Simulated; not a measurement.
# Te on Au(111), bridge start, 2x2 cell: work function, bands and core levels, part 2 of 4

What would XPS and UPS show for Te on Au(111), bridge start, 2x2 cell?

DFT, PBE, plane-wave PAW, scalar-relativistic; PAW set soft_1 (the session's first sound run).

So far, work function, upper face (eV): step 2 (the clean face) 5.26; step 3 (relaxation) 4.57.

## Step 4: Bands by layer

The main run: bands along the zone's path, each state's share in the top and middle regions, the DOS and the planar potential. The cell holds 4 small cells, so the bands are unfolded.

input.yaml

```yaml
crystal:
  lattice:
    - [5.8831284195, 0.0, 0.0]
    - [2.9415642097, 5.094938665, 0.0]
    - [0.0, 0.0, 24.2553313595]
  atoms:
    - { symbol: Te, position: [0.168053607, 0.1639271934, 0.6905208594] }
    - { symbol: Au, position: [-0.0052057044, -0.0102254463, 0.6077757372] }
    - { symbol: Au, position: [0.515453432, -0.010225546, 0.6077752669] }
    - { symbol: Au, position: [-0.005229815, 0.5104815942, 0.6076398668] }
    - { symbol: Au, position: [0.501758184, 0.496505438, 0.5996200373] }
    - { symbol: Au, position: [0.837828013, 0.3294865968, 0.5053852897] }
    - { symbol: Au, position: [0.3326973651, 0.3294867794, 0.5053853987] }
    - { symbol: Au, position: [0.8344015787, 0.8312100577, 0.5097020212] }
    - { symbol: Au, position: [0.3326632036, 0.8346854164, 0.5054540446] }
    - { symbol: Au, position: [0.166666667, 0.166666667, 0.408230956] }
    - { symbol: Au, position: [0.666666667, 0.166666667, 0.408230956] }
    - { symbol: Au, position: [0.166666667, 0.666666667, 0.408230956] }
    - { symbol: Au, position: [0.666666667, 0.666666667, 0.408230956] }
    - { symbol: Au, position: [0.0, 0.0, 0.309210371] }
    - { symbol: Au, position: [0.5, 0.0, 0.309210371] }
    - { symbol: Au, position: [0.0, 0.5, 0.309210371] }
    - { symbol: Au, position: [0.5, 0.5, 0.309210371] }
kpoints:
  mp_grid: { grid: [6, 6, 1] }
scf:
  occupations: { method: fermi_dirac, width: 0.05 }
  n_extra_bands: 20
hamiltonian:
  xc: pbe
  pseudopotentials: { kind: paw, paw: { folder: soft_1 } }
output:
  forces: true
  write_potential: true
  volumetric_format: []
  dos:
    projected:
      site_lists:
        adsorbate: [0]
        layer_1: [1, 2, 3, 4]
        layer_2: [5, 6, 7, 8]
        layer_3: [9, 10, 11, 12]
        other_layers: [13, 14, 15, 16]
    de: 0.05
    e_range: [-30, 12]
    method: { smearing: { sigma: 0.15, scheme: gaussian } }
  eigenstates:
    kpoints:
      - [0.33333333, -0.33333333, 0.0]
      - [0.25, -0.375, 0.0]
      - [0.16666667, -0.41666667, 0.0]
      - [0.08333333, -0.45833333, 0.0]
      - [0.0, 0.5, 0.0]
      - [-0.08333333, 0.45833333, 0.0]
      # [... 29 more points ...]
      - [0.25, 0.5, 0.0]
      - [0.29166667, -0.41666667, 0.0]
    e_range: [-8.0, 4.0]
    unfold:
      supercell_matrix: [[2, 0, 0], [0, 2, 0], [0, 0, 1]]
      layers:
        axis: 3
        edges: [0.144298, 0.432536, 0.432636, 0.56387, 0.56397, 0.855432]
efield:
  axis: 3
  dipole_correction: true
```

On the command line:

```sh
$ dft run input.yaml --threads 8 --pin off --max-ram 40960MiB --backend cuda --events-out ev --progress --plain --runs-dir out
```

Numbers of over 12 decimals in the logs are rounded to 6 here.

The program printed:

```text
Warning: at least one further symmetry operation maps every atom of the structure, as the run holds it, onto an atom to within 2.43e-5 (fractional), and is not used: no operation is sought that the atoms, as the run holds them, miss by more than 2.00e-5, twice crystal.symmetry.tolerance (1.0e-5). The run uses 1 unitary operations. The run imposes no operation that its atoms and lattice do not hold. Figures that only  [...]
[...]
Crystal: 17 atoms, lattice volume = 727.034 Å³
Basis set: ecut = 420 eV, 14133 PW (Γ), exchange–correlation on 80×80×360 points (8 copies of the dense FFT grid, shifted against one another)
Bands: 180, of which v1, the nominal top of the filled ones, is band 160 counted from 1 (159 counted from 0)
Symmetry: 1 space group operations
[...]
k-points: 20 of 36 (time reversal used)
[...]
SCF iter   1: F=—  HF=-217401.455883 eV  |F-HF|=—  |Δ(HF+E_count)|=         —  Δρ=4.16e-2  dr2=1.68e1  ethr=3.10e-3  p=-0.000 e·Å  D=-2.16e-6 V/Å  ΔV_dip=0.00 eV  dr2_dipole=1.15e-1  V_vac-E_F(+/−)=4.22/4.22 eV  ⟨swp⟩=6.7  Hψ=14601  notcnv=0  defer=32
[...]
SCF iter   3: F=—  HF=-217397.457383 eV  |F-HF|=—  |Δ(HF+E_count)|=    2.12e0  Δρ=5.31e-3  dr2=2.43e-1  ethr=2.48e-3  p=0.080 e·Å  D=1.98e-2 V/Å  ΔV_dip=-0.48 eV  dr2_dipole=5.49e-4  V_vac-E_F(+/−)=4.58/5.06 eV  ⟨swp⟩=2.3  Hψ=6564  notcnv=0  defer=201
[...]
SCF 1 converged in 10 iterations: F = -217397.412979 eV  dr2 = 4.09e-8
[...]
SCF converged after 10 iterations
[...]
```

Elapsed: 7.1 s, on 1 × NVIDIA GB200 with 8 threads of Arm Neoverse V2, shared host; peak memory 3.8 GiB.

This step gave:

```yaml
share_of_occupied_states_in_no_projected_shell: 0.0124 of the occupied states in the window
dos_at_the_fermi_level: 6.873 states/eV/cell
```

A(k,E), total over k along the path and E. Zero: Fermi level.

Ten even steps from '_' (0.2 eV⁻¹) to '@' (9.2 eV⁻¹), each cell a mean:
```
::..________________________________________________....::::
__..________________________________________..____....::..__
______________________________________________..::::::..____
____..________________________________________::::::..______
____....______________________________________......________
______..____________________________________......__________
______....__________________________________..______________
______......____________________________..........__________
______....::....____....__......____......::::::......______
::::::::----::::::::::::--::::::::::::::==******++==--::::::
==----::----++==----==========--------++##**====++++++======
------------==++++++++++++++++++==++****++----------======--
========----==++**++++======++++******++--------------======
==============++******++++++****##****==--------------======
++++====++++++++**##@@@@@@@@@@%%**++++++==----------======++
++++++++++++++++++++++++++++++++++====----------------==++++
++++++++++++++==--::............::----::::::::..::::==++++++
========--------::..____________..::------::::::----========
......::::::....::::..________..::::::::--==========--::....
__________..........::::..::::::........::::::--::....______
____________..__..................__....____________________
______________..____..........____..________________________
```
Columns: k along the path (Å⁻¹) from 0 to 3.37; rows upwards: E (eV) from -7.7 to 2.65.

A(k,E), top over k along the path and E. Zero: Fermi level.

Ten even steps from '_' (0.04 eV⁻¹) to '@' (2.14 eV⁻¹), each cell a mean:
```
::....______________________________________..........::..::
__..______________________________________________..::....__
......________________________________________....::........
____..____________________________________........::....____
____....______________________________________........______
........__..________________________________........__......
..........________________________________............____..
____..::::..____..........................::::--::::....____
........::::............................::----::::::........
......::::--::::::....::--::::....::::::--++****++--::::....
----::::::====--::------==------------++##**++========------
============++**++++**********++==++**##++====--==++========
==============**####************####****++==----====++======
--============**####**++++++**##%%##****==============++==--
%%######****++++**##@@@@@@@@@@%%##******====------====++##%%
%%%%####%%%%##******++++++++++++++**++==------------==++##%%
++++**********++==::..........::----------::::::::--==**++++
----------------::....________....::------::::::--====------
........::......::::............::::::--============--::....
__________........::::::..::::::........::::::::::....______
________________......::::::......__________________________
____________________............____________________________
```
Columns: k along the path (Å⁻¹) from 0 to 3.37; rows upwards: E (eV) from -7.7 to 2.65.

A(k,E), middle over k along the path and E. Zero: Fermi level.

Values in eV⁻¹, 12 rows by 16 columns, each cell a mean:
```
0.47 0.19 0.14 0.10 0.12 0.08 0.04 0.05 0.11 0.09 0.12 0.21 0.22 0.27 0.53 0.65
0.17 0.23 0.15 0.15 0.11 0.12 0.05 0.08 0.12 0.13 0.15 0.13 0.45 0.62 0.49 0.11
0.06 0.27 0.18 0.14 0.13 0.14 0.16 0.15 0.13 0.13 0.14 0.18 0.46 0.40 0.10 0.05
0.07 0.21 0.28 0.19 0.19 0.14 0.15 0.15 0.15 0.20 0.18 0.27 0.29 0.15 0.08 0.07
0.19 0.26 0.50 0.32 0.27 0.29 0.25 0.27 0.28 0.27 0.31 0.57 0.51 0.34 0.23 0.18
0.96 0.85 0.88 1.00 0.75 0.82 0.93 0.89 0.78 0.76 1.20 1.56 1.44 1.39 1.09 0.98
1.17 1.12 1.03 1.19 1.30 1.30 1.44 1.38 1.23 1.37 1.31 0.85 0.79 0.85 1.02 1.16
0.79 0.87 0.95 1.16 1.64 1.78 1.59 1.67 1.86 1.63 1.27 1.01 0.88 0.93 0.98 0.81
1.38 1.37 1.36 1.33 1.50 1.61 1.71 1.68 1.54 1.25 0.99 0.88 0.89 0.94 1.09 1.35
1.69 1.63 1.44 1.21 0.67 0.27 0.21 0.22 0.37 0.84 0.89 0.71 0.62 0.83 1.45 1.70
0.24 0.33 0.60 0.56 0.46 0.48 0.37 0.42 0.49 0.51 0.84 1.14 1.22 1.07 0.53 0.25
0.07 0.07 0.10 0.34 0.33 0.29 0.34 0.33 0.25 0.46 0.30 0.17 0.17 0.12 0.08 0.07
```
Columns: k along the path (Å⁻¹) from 0 to 3.37; rows upwards: E (eV) from -7.7 to 2.65.

A(k,E), bottom over k along the path and E. Zero: Fermi level.

Ten even steps from '0' (0.04 eV⁻¹) to '9' (4.31 eV⁻¹), each cell a mean:
```
110000000000000000000000002112
010000000000000000000010022210
001000000000000000000002222000
001000000000000000000012210000
000100000000000000000001100000
000100000000000000000011000000
000110000000000000000110000000
000011000000100000001110000000
000112110011011100111233210000
223334322223332222235666654322
443334654445554433468654565444
334444455555555555665333344433
444333456644444566653322223444
666654456776667777643322233456
444455556799999865444333334444
544555544444344444322222222344
555545542110001122222211224555
333333232000000012333333344333
001122112210000121223333332110
000001111122222111112222210000
000000001101111110100000000000
000000000011111100000000000000
```
Columns: k along the path (Å⁻¹) from 0 to 3.37; rows upwards: E (eV) from -7.7 to 2.65.

Peaks of A(k,E) at the labelled points: for each region the eleven nearest the zero at most, each over 6 % of that point's highest, less those above the energy where the solved bands run out; weight and spread sum the levels within three half widths or 0.3 eV, so near peaks share levels. Peaks of the spectral function, the first 40 of 95 rows:

```tsv
point	weight on	E (eV)	A (1/eV)	weight near the peak	rms spread of levels (eV)
K	total	-5.5	5.117	5.885	0.269
K	total	-4.98	6.139	7.858	0.368
K	total	-4.32	5.45	7.641	0.418
K	total	-3.74	5.043	6.035	0.405
K	total	-3.12	4.871	3.949	0.204
K	total	-2.16	5.036	3.814	0.211
K	total	-0.14	0.559	0.29	0.095
K	total	1.5	0.555	0.25	0.084
K	top	-5.54	0.893	0.983	0.26
K	top	-5.02	1.371	1.668	0.353
K	top	-4.36	2.459	2.245	0.239
K	top	-3.14	1.092	1.226	0.291
K	top	-2.76	1.137	1.3	0.326
K	top	-1.44	0.373	0.209	0.118
K	top	-0.14	0.425	0.277	0.094
K	top	0.5	0.164	0.05	0
K	top	1.46	0.374	0.234	0.084
K	middle	-5.52	2.42	2.168	0.214
K	middle	-5.08	1.964	2.853	0.31
K	middle	-4.2	1.16	0.769	0.19
K	middle	-3.16	1.72	1.31	0.198
K	middle	-2.16	1.575	1.142	0.202
K	bottom	-4.92	2.88	2.761	0.273
K	bottom	-3.74	3.691	3.068	0.303
K	bottom	-3	2.28	1.459	0.133
K	bottom	-2.16	2.746	1.901	0.141
Γ	total	-6.8	2.815	2.026	0.144
Γ	total	-4.32	10.86	9.813	0.207
Γ	total	-2.98	6.538	6.717	0.343
Γ	total	-2.46	4.703	7.675	0.398
Γ	total	-2.04	4.431	4.551	0.273
Γ	total	-0.7	1.289	0.687	0.101
Γ	total	0.16	0.939	0.752	0.171
Γ	total	0.44	0.912	0.774	0.198
Γ	top	-6.9	0.857	0.547	0.115
Γ	top	-4.18	2.368	2.332	0.235
Γ	top	-3.58	1.151	2.197	0.465
Γ	top	-3.02	1.819	1.956	0.353
Γ	top	-2.48	1.226	1.752	0.332
Γ	top	-1.74	0.793	0.556	0.173
```

The DOS has structure finer than the step of the table below, so its rows give means over 0.5 eV, whole bins alone (the curve runs from -13.4 to 4.33 eV). Peaks (eV: height): total -4.17: 47.1, -2.88: 41.8, -2.08: 44.0, 3.92: 9.02; Au 5d -4.17: 44.5, -2.88: 39.1, -2.08: 42.3; Au 6s -6.28: 5.28, 0.53: 3.78, 2.33: 3.70, 3.62: 3.79; Te 5p -4.47: 0.947, -1.38: 1.47, -0.78: 2.44, 0.12: 0.818; Au 6p* 0.53: 1.99, 1.32: 2.53, 2.33: 2.89, 3.92: 5.08.

* holds the states left over by the projection beside any projected weight of its own. Table of DOS by E, zero at the Fermi level; means over each step; values in states/eV/cell:

```tsv
E (eV)	total	Au 5d	Au 6s	Te 5p	Au 6p*	Te 5s
-12.5	0	0	0	0	0	0
-12.0	0.0200	0.00139	0.00254	2.6e-4	9.3e-5	0.0157
-11.5	3.59	0.250	0.422	0.0453	0.0170	2.86
-11.0	0.390	0.0272	0.0439	0.00486	0.00186	0.312
-10.5	0	0	0	0	0	0
-10.0	0	0	0	0	0	0
-9.5	1.2e-4	0	1.2e-4	0	0	0
-9.0	0.270	0.00168	0.261	3.2e-4	0.00221	0.00496
-8.5	1.05	0.0133	1.01	0.00166	0.0103	0.0157
-8.0	1.11	0.0417	1.04	0.00327	0.0134	0.0144
-7.5	2.71	0.243	2.36	0.0178	0.0394	0.0466
-7.0	4.30	1.16	2.98	0.0507	0.0592	0.0586
-6.5	12.7	7.78	4.56	0.121	0.105	0.0780
-6.0	25.1	20.4	4.27	0.214	0.164	0.0645
-5.5	26.6	23.6	2.48	0.227	0.237	0.0502
-5.0	29.0	27.3	0.864	0.504	0.308	0.0852
-4.5	39.5	36.8	1.37	0.869	0.427	0.0788
-4.0	44.6	41.7	1.69	0.579	0.579	0.0548
-3.5	35.3	32.8	1.36	0.538	0.496	0.0328
-3.0	37.9	35.6	1.23	0.635	0.432	0.0245
-2.5	36.0	34.1	1.11	0.490	0.315	0.0177
-2.0	36.6	35.0	0.960	0.421	0.215	0.00628
-1.5	12.7	9.40	2.01	0.958	0.331	0.00186
-1.0	6.28	2.94	1.46	1.50	0.369	0.00146
-0.5	5.55	2.00	1.92	1.13	0.494	0.00389
0.0	5.86	1.90	2.36	0.637	0.959	0.00759
0.5	6.01	1.34	2.70	0.627	1.34	0.00551
1.0	4.72	0.811	2.05	0.436	1.40	0.0156
1.5	5.90	0.870	2.73	0.327	1.96	0.0116
2.0	4.57	0.497	1.93	0.248	1.89	0.00939
2.5	6.51	0.649	3.17	0.378	2.28	0.0273
3.0	4.71	0.360	2.48	0.192	1.67	0.0159
3.5	6.28	0.407	3.05	0.156	2.65	0.0116
4.0	6.56	0.282	2.33	0.186	3.75	0.0160
```

Sums over each group's atoms; a table of it gives point samples, which can step over narrow peaks. DOS of the group against E, zero at the Fermi level; 7 of 10 lines; values in states/eV:

```tsv
E (eV)	other layers: Au 5d	layer 3: Au 5d	layer 1: Au 5d	layer 2: Au 5d	other layers: Au 6s	layer 3: Au 6s	adsorbate: Te 5p
-12	0	0	4.7e-5	0	0	0	9.0e-6
-11	0	0	0.0106	5.8e-5	0	6.0e-6	0.00190
-10	0	0	0	0	0	0	0
-9	8.2e-5	3.7e-4	3.1e-4	3.2e-4	0.0180	0.0778	2.1e-4
-8	0.00505	0.00597	0.00859	0.00635	0.0781	0.319	0.00214
-7	0.105	0.253	0.344	0.329	0.418	0.906	0.0466
-6	2.13	6.68	4.90	7.13	1.03	1.06	0.229
-5	5.42	7.13	7.85	6.38	0.225	0.172	0.476
-4	11.9	10.4	10.5	9.71	0.477	0.268	0.576
-3	11.6	6.15	8.93	9.16	0.593	0.145	0.660
-2	10.3	11.7	5.48	9.50	0.407	0.117	0.384
-1	0.474	0.437	1.16	0.493	0.391	0.334	1.47
0	0.457	0.557	0.511	0.550	0.649	0.922	0.701
1	0.151	0.182	0.221	0.206	0.471	0.494	0.433
2	0.115	0.121	0.115	0.0978	0.449	0.523	0.240
3	0.0566	0.0812	0.101	0.108	0.422	0.565	0.188
4	0.0863	0.0624	0.0765	0.0635	0.846	0.439	0.199
```

This run's widths, added to any smearing of the DOS itself: Gaussian 0.2 eV, Lorentzian 0.1 eV plus 0.03 an eV of depth. The intensity by binding energy, zero at the Fermi level; values in % of the maximum within 13 eV:

```tsv
binding energy (eV)	21.2 eV	150 eV	1486.7 eV	5414.7 eV	8047.8 eV
-1.0	0.730	0.745	0.725	0.738	0.750
-0.5	1.06	1.09	1.04	1.07	1.10
0.0	4.58	5.12	4.41	4.86	5.28
0.5	9.05	10.0	7.96	8.58	9.24
1.0	13.2	14.3	11.6	12.0	12.5
1.5	28.4	28.9	27.9	28.5	29.1
2.0	79.6	76.6	82.0	83.0	83.0
2.5	81.0	79.7	82.0	82.5	82.5
3.0	86.0	85.4	86.4	86.6	86.6
3.5	81.9	81.7	82.2	82.5	82.6
4.0	97.3	96.9	97.8	98.1	98.2
4.5	90.0	91.4	88.7	88.2	88.1
5.0	68.5	69.5	67.8	67.5	67.5
5.5	56.9	57.5	57.4	57.9	58.4
6.0	48.1	50.0	48.5	49.3	50.2
6.5	22.3	24.5	22.9	24.1	25.3
7.0	6.99	8.67	7.53	8.45	9.37
7.5	2.96	4.19	3.43	4.17	4.88
8.0	1.61	2.29	1.89	2.30	2.70
8.5	1.07	1.63	1.30	1.63	1.94
9.0	0.757	1.07	0.869	1.01	1.15
9.5	0.573	0.810	0.641	0.698	0.756
10.0	0.459	0.819	0.554	0.611	0.671
10.5	0.380	1.19	0.588	0.691	0.800
11.0	0.327	3.94	1.25	1.66	2.11
11.5	-	10.00	2.76	3.86	5.06
12.0	-	2.20	0.738	0.965	1.21
12.5	-	0.776	0.352	0.421	0.494
13.0	-	0.450	0.251	0.284	0.320
```

Maxima picked by a test of local sharpness, so broad peaks and shoulders can be missing; peaks within 0.45 eV of a curve's cut are left out. Valence peaks, by row:

```tsv
photon energy (eV)	binding energy (eV)	height (% of the maximum within 13 eV)	main shell	its share (%)
21.2	4.15	100	Au 5d	98.51
21.2	2.85	88.33	Au 5d	98.3
21.2	2.15	85.97	Au 5d	98.6
21.2	0.85	13.75	Au 5d	70.86
150	11.4	10.75	Te 5s	88.88
150	4.15	100	Au 5d	97.35
150	2.85	87.35	Au 5d	97.34
150	2.15	82.93	Au 5d	97.78
150	0.8	15.08	Au 5d	65.61
1487	4.15	100	Au 5d	98.93
1487	2.85	89.07	Au 5d	98.92
1487	2.15	88.42	Au 5d	99.11
5415	11.4	4.147	Te 5s	77.61
5415	4.15	100	Au 5d	98.29
5415	2.85	89.5	Au 5d	98.33
5415	2.15	89.42	Au 5d	98.62
8048	11.4	5.434	Te 5s	81.25
8048	4.15	100	Au 5d	97.66
8048	2.85	89.56	Au 5d	97.75
8048	2.15	89.52	Au 5d	98.13
```

From the Fermi level. Table of planar mean, electrostatic potential by z:

```tsv
z (Å)	planar mean, electrostatic potential (eV)
0.0	4.84
0.5	4.96
1.0	5.07
1.5	5.11
2.0	5.11
2.5	5.11
3.0	5.11
3.5	5.11
4.0	5.11
4.5	5.10
5.0	5.06
5.5	4.88
6.0	4.16
6.5	0.968
7.0	-9.89
7.5	-15.5
8.0	-9.99
8.5	0.0600
9.0	-1.48
9.5	-12.1
10.0	-15.5
10.5	-8.09
11.0	0.462
11.5	-3.78
12.0	-13.9
12.5	-14.6
13.0	-5.32
13.5	0.749
14.0	-5.85
14.5	-14.7
15.0	-13.5
15.5	-3.44
16.0	0.460
16.5	0.483
17.0	0.635
17.5	1.76
18.0	3.90
18.5	4.41
19.0	4.53
19.5	4.56
20.0	4.57
20.5	4.57
21.0	4.57
21.5	4.57
22.0	4.57
22.5	4.57
23.0	4.57
23.5	4.67
24.0	4.79
```

Shapes are the site's partial DOS without matrix elements, which overweights lines from ligand s bands. Table of intensity, Au L-beta5 by emission energy less the core level's binding energy, zero at the Fermi level; read off at these points:

```tsv
emission energy less the core level's binding energy (eV)	intensity, Au L-beta5 (% of the unpolarised maximum)
-13.00	10.7
-12.50	11.9
-12.00	13.3
-11.50	15.0
-11.00	17.0
-10.50	19.3
-10.00	22.2
-9.50	25.7
-9.00	30.0
-8.50	35.1
-8.00	41.3
-7.50	48.6
-7.00	56.9
-6.50	65.9
-6.00	75.0
-5.50	83.6
-5.00	91.0
-4.50	96.5
-4.00	99.5
-3.68	100.0
-3.50	99.7
-3.00	97.1
-2.50	91.7
-2.00	84.2
-1.50	75.2
-1.00	65.7
-0.50	56.5
0.00	48.1
0.50	40.7
1.00	34.6
```

[end of part 2 of 4]

[Logs are printed without paths, hosts, clocks, repeated set-up lines and the standing remarks that a program may print on its own settings, such as how far it seeks lower states.]

[Hosts, paths, dates, database ids (printed as entryN), source tags and the programs' standing remarks are cut or masked in the printed files.]

[Maps of the electrostatic potential energy from the program leave out the sawtooth potential of an applied field or a dipole correction, so their vacuum need not be flat; work functions include it.]
